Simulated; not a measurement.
**Band gap of MgI2/MgI2/MgI2 (1T multilayer) from density functionals to GW**

What gap does each level of theory give for MgI2/MgI2/MgI2 (1T multilayer), and in what time?

Program: an electronic-structure code. Level of theory: density functionals, hybrids and G0W0, plane waves, PAW. Results are calculated unless marked as measured.

Most raw output is cut from this account.

## (1) Set-up

The cell holds 9 atoms: 3 Mg and 6 I. Its edges and angles: a = 4.064 Å, b = 4.064 Å, c = 56.300 Å, α = 90.0°, β = 90.0°, γ = 120.0°. It derives from I2Mg1. Regions: layer 1 (MgI2), 3 atoms (1 Mg and 2 I); layer 2 (MgI2), 3 atoms (1 Mg and 2 I); layer 3 (MgI2), 3 atoms (1 Mg and 2 I). Vacuum lies along c.

The structure was relaxed with PBEsol-D3(BJ). At the settings of the band run the largest force is still 0.07 eV/Å. The runs that relaxed it are not among those shown. Spin-orbit coupling is left out unless a step names it. The default PAW set here is soft_2. Its files were made with PBE. The Coulomb interaction is cut off across the vacuum.

## (2) PBEsol on the 6×6×1 mesh

Levels along a band path and on the mesh show where this functional puts the band edges.

This step: DFT, PBEsol, plane waves, PAW.

Input file input.yaml:

```yaml
crystal:
  lattice:
    - [4.0644261213, 0.0, 0.0]
    - [-2.0322130607, 3.5198962729, 0.0]
    - [0.0, 0.0, 56.3]
  atoms:
    - { symbol: Mg, position: [0.0, 0.0, 0.382909223] }
    - { symbol: I, position: [0.3333333333, 0.6666666667, 0.4126344329] }
    - { symbol: I, position: [0.6666666667, 0.3333333333, 0.353086337] }
    - { symbol: Mg, position: [0.0, 0.0, 0.5] }
    - { symbol: I, position: [0.3333333333, 0.6666666667, 0.529656944] }
    - { symbol: I, position: [0.6666666667, 0.3333333333, 0.470343056] }
    - { symbol: Mg, position: [0.0, 0.0, 0.617090777] }
    - { symbol: I, position: [0.3333333333, 0.6666666667, 0.646913663] }
    - { symbol: I, position: [0.6666666667, 0.3333333333, 0.5873655671] }
  periodic: [true, true, false]
kpoints:
  mp_grid: { grid: [6, 6, 1] }
  band_path:
    path:
      - [0, 0, 0]
      - [0.5, 0, 0]
      - [0.3333333333333, 0.3333333333333, 0]
      - [0, 0, 0]
    npoints: 10
hamiltonian:
  xc: pbesol
scf:
  occupations: { method: fermi_dirac, width: 0.02 }
  n_extra_bands: 7
output:
  eigenvalues: true
  forces: true
  stress: true
  write_density: true
  write_potential: true
  elf: true
  volumetric_format: npy
```

Started as:

```bash
$ dft run input.yaml --threads 8 --pin off --max-ram 17510MiB --backend cpu --events-out ev --progress --plain --runs-dir out
```

Elapsed: 13 s, on 8 threads of Arm Neoverse V1, shared host; peak memory 2.8 GiB.

This step gave:

```
filled bands                    : 66
gap                             : 3.522 eV
valence top at                  : Γ
conduction bottom at            : k = (0.450, 0.000, 0.000)
least direct gap                : 3.925 eV
cell height                     : 56.3 Å
thickness between outer atoms   : 16.54 Å
ionisation potential (top face) : 6.241 eV
electron affinity (top face)    : 2.719 eV
```

Over mesh and path the gap is 3.522 eV, from k = Γ to k = (0.450, 0.000, 0.000). The least direct gap found is 3.925 eV, at k = Γ. On the 6×6×1 mesh alone the same run gives 3.524 eV, so that mesh misses an edge of PBEsol: 3.524 − 3.522 = +0.002 eV.

## (3) PBEsol+SOC on the 6×6×1 mesh

This run has two-component orbitals with spin-orbit coupling.

This step: DFT, PBEsol with spin-orbit coupling, plane waves, PAW.

Edit input.yaml of step 2 so:

```diff
@@ -20,7 +20,7 @@
     path:
-      - [0, 0, 0]
-      - [0.5, 0, 0]
-      - [0.3333333333333, 0.3333333333333, 0]
-      - [0, 0, 0]
-    npoints: 10
+      - [0.0, 0.0, 0.0]
+      - [0.5, 0.0, 0.0]
+      - [0.3333333333, 0.3333333333, 0.0]
+      - [0.45, 0.0, 0.0]
+    npoints: 1
 hamiltonian:
@@ -28,4 +28,7 @@
 scf:
-  occupations: { method: fermi_dirac, width: 0.02 }
-  n_extra_bands: 7
+  occupations: { method: fixed }
+  n_extra_bands: 14
+magnetization:
+  noncollinear: true
+  spin_orbit: true
 output:
```

Wall time 96 s (8 threads); peak memory 8 GiB.

Numbers from this step:

```
gap                             : 3.157 eV
valence top at                  : Γ
conduction bottom at            : k = (0.450, 0.000, 0.000)
least direct gap                : 3.563 eV
cell height                     : 56.3 Å
thickness between outer atoms   : 16.54 Å
ionisation potential (top face) : 5.865 eV
electron affinity (top face)    : 2.709 eV
```

Over mesh and listed points the gap is 3.157 eV, from k = Γ to k = (0.450, 0.000, 0.000). The least direct gap found is 3.563 eV, at k = Γ. On the 6×6×1 mesh alone the same run gives 3.159 eV, so that mesh misses an edge of PBEsol+SOC: 3.159 − 3.157 = +0.002 eV. PBEsol+SOC against PBEsol: 3.157 − 3.522 = −0.365 eV, with the same mesh, set of files (read in its fully relativistic form for the spin-orbit run) and cutoff, and both edges at the same k points. The spin-orbit run sees mesh and listed points alone, so its gap is an upper bound: the coupling can move an edge off these points, and the change over the zone, its sign included where it is small, is not known.

## (4) HSE06 on the 3×3×1 mesh

HSE06 mixes in a quarter of exact exchange at short range.

This step: DFT, HSE06, plane waves, PAW.

Edit input.yaml of step 3 so:

```diff
@@ -17,3 +17,3 @@
 kpoints:
-  mp_grid: { grid: [6, 6, 1] }
+  mp_grid: { grid: [3, 3, 1] }
   band_path:
@@ -26,16 +26,7 @@
 hamiltonian:
-  xc: pbesol
+  xc: hse06
 scf:
   occupations: { method: fixed }
-  n_extra_bands: 14
-magnetization:
-  noncollinear: true
-  spin_orbit: true
+  n_extra_bands: 7
 output:
   eigenvalues: true
-  forces: true
-  stress: true
-  write_density: true
-  write_potential: true
-  elf: true
-  volumetric_format: npy
```

Elapsed: 2.1 min, on 8 threads; peak memory 7.8 GiB; 15 min of CPU time.

Numbers from this step:

```
gap                             : 4.548 eV
valence top at                  : Γ
conduction bottom at            : k = (0.450, 0.000, 0.000)
least direct gap                : 5.025 eV
ionisation potential (top face) : 6.855 eV
electron affinity (top face)    : 2.308 eV
exact-exchange fraction         : 0.25
```

Over mesh and listed points the gap is 4.548 eV, from k = Γ to k = (0.450, 0.000, 0.000). The least direct gap found is 5.025 eV, at k = (0.450, 0.000, 0.000). On the 3×3×1 mesh alone the same run gives 4.875 eV, so that mesh misses an edge of HSE06: 4.875 − 4.548 = +0.327 eV. HSE06 against PBEsol: 4.548 − 3.522 = +1.026 eV. The runs also differ in mesh (6×6×1 and 3×3×1), so how much of this comes from the functional alone is not known.

## (5) G0W0@PBEsol, 3×3×1 mesh, 958 empty bands, screening to 65 eV

G0W0 replaces the xc potential by a self-energy built once from the orbitals of the start. Levels are corrected in the window of bands that the input names, at points of the mesh.

This step: G0W0 on PBEsol, plane waves, PAW.

Edit input.yaml of step 4 so:

```diff
@@ -18,15 +18,12 @@
   mp_grid: { grid: [3, 3, 1] }
-  band_path:
-    path:
-      - [0.0, 0.0, 0.0]
-      - [0.5, 0.0, 0.0]
-      - [0.3333333333, 0.3333333333, 0.0]
-      - [0.45, 0.0, 0.0]
-    npoints: 1
 hamiltonian:
-  xc: hse06
+  xc: pbesol
 scf:
   occupations: { method: fixed }
-  n_extra_bands: 7
-output:
-  eigenvalues: true
+  convergence: { dr2_threshold: 1.0e-10 }
+gw:
+  n_empty_bands: 958
+  ecut_chi: 65.0
+  qp_bands: [v3, c3]
+  qp_kpoints: band_edges
+  screening: { model: contour_deformation }
```

It took 4.6 min on 8 threads; peak memory 10 GiB.

This step gave:

```yaml
bands_summed: 1024
plane_waves_in_the_screening_matrix: 993
g0w0_gap_over_the_corrected_points: 5.296 eV
k_of_the_valence_top: 0, 0, 0
k_of_the_conduction_bottom: 0.3333, 0.3333, 0
starting_gap_on_the_mesh: 3.811 eV
z_at_the_valence_top: 0.7886
z_at_the_conduction_bottom: 0.8087
least_direct_g0w0_gap_over_the_corrected_points: 5.497 eV
```

Over all 3 irreducible mesh points the G0W0 gap is 5.296 eV, from k = Γ to k = (0.333, 0.333, 0.000). The PBEsol gap of this run on the mesh is 3.811 eV. Other states bound it: the two that bound the G0W0 gap lie 3.835 eV apart in PBEsol, so state for state the correction is 5.296 − 3.835 = +1.461 eV, while gap against gap it is 5.296 − 3.811 = +1.485 eV.

## (6) All levels together

Each gap is the least one over the points named; times are wall times on shared hosts, not benchmarks. A G0W0 time includes the run's own self-consistent start. Runs with listed points see these and the mesh alone, so an edge that moves elsewhere is missed. Rows marked * are further runs, not shown as steps, whose inputs differ from the G0W0 step on the same start in the columns given; solver thresholds can differ too.

```tsv
level	mesh	files, cutoff	bands summed, screening	points	gap (eV)	valence top	conduction bottom	least direct gap (eV)	time
PBEsol	6×6×1	soft_2 PAW, 420 eV	-	mesh and path	3.522	Γ	(0.450, 0.000, 0.000)	3.925	13 s
PBEsol+SOC	6×6×1	soft_2 PAW, 420 eV	-	mesh and listed points	3.157	Γ	(0.450, 0.000, 0.000)	3.563	96 s
HSE06	3×3×1	soft_2 PAW, 420 eV	-	mesh and listed points	4.548	Γ	(0.450, 0.000, 0.000)	5.025	2.1 min
G0W0@PBEsol*	3×3×1	soft_2 PAW, 420 eV	461, 36 eV	all 3 irreducible mesh points	5.163	Γ	(0.333, 0.333, 0.000)	5.309	56 s
G0W0@PBEsol	3×3×1	soft_2 PAW, 420 eV	1024, 65 eV	all 3 irreducible mesh points	5.296	Γ	(0.333, 0.333, 0.000)	5.497	4.6 min
```

## (7) Outcome

```yaml
pbesol_over_mesh_and_path: 3.522 eV
pbesol_soc_over_mesh_and_listed_points: 3.157 eV
hse06_over_mesh_and_listed_points: 4.548 eV
g0w0_pbesol_1024_bands_3x3x1_over_all_3_irreducible_mesh_points: 5.296 eV
known_limits: finite bands, screening cutoff and k mesh; no spin-orbit coupling in G0W0; screening cutoff under 40 eV in some runs
```

In words: The rows run from 3.157 eV (PBEsol+SOC) to 5.296 eV (G0W0@PBEsol (1024 bands, 3×3×1)). They differ in mesh, bands and screening cutoff of G0W0 and the points over which the gap was sought as well as in level, so only pairs that share these are like for like. PBEsol+SOC against PBEsol: 3.157 − 3.522 = −0.365 eV, with the same mesh, set of files (read in its fully relativistic form for the spin-orbit run) and cutoff, and both edges at the same k points. The spin-orbit run sees mesh and listed points alone, so its gap is an upper bound: the coupling can move an edge off these points, and the change over the zone, its sign included where it is small, is not known. G0W0@PBEsol (1024 bands, 3×3×1) moves the gap of its own start on the mesh by 5.296 − 3.811 = +1.485 eV, with other states at the edges (they lie 3.835 eV apart at the start). Over mesh and path, PBEsol puts the conduction bottom at k = (0.450, 0.000, 0.000), where no G0W0 correction was computed. The G0W0 gap over the whole zone is therefore not known from this run; at its settings it can only be equal to or under the 5.296 eV found, and no correction is carried over from another point. For the start itself the gap is 3.522 eV over mesh and path and 3.811 eV on the mesh of the G0W0 run, in runs that differ in mesh (6×6×1 and 3×3×1). What spin-orbit coupling does to the G0W0 levels was not computed, so no sum with the G0W0 gap is formed. For G0W0@PBEsol: from 461 bands and 36 eV to 1024 bands and 65 eV the gap moves by 5.296 − 5.163 = +0.133 eV; bands and screening cutoff rise together, so their parts are not told apart. Two runs can't test a law of convergence, so the limit is not known. The G0W0 runs are scalar-relativistic. No pair of G0W0 runs that differ in the mesh alone is shown (3×3×1 is a supercell whose nearest images lie 12 Å apart), so the error from the mesh is not known here. G0W0 is shown with one set of atomic data (soft_2 PAW), so the error from the files is not known here. A screening cutoff under 40 eV is crude: G0W0@PBEsol with 461 bands at 36 eV.

[Paths, hosts, dates, memory and timing lines, banners, echoed tables and standing remarks are left out of the program output.]

[Logs are printed without paths, hosts, clocks, repeated set-up lines and the standing remarks that a program may print on its own settings, such as how far it seeks lower states.]

[Runs of the session that timed out or met a known fault of the program may be left out.]

[Cells called generated may have been cut or substituted from an entry of the Crystallography Open Database or the Materials Project.]

[Hosts, paths, dates, database ids (printed as entryN), source tags and the programs' standing remarks are cut or masked in the printed files.]
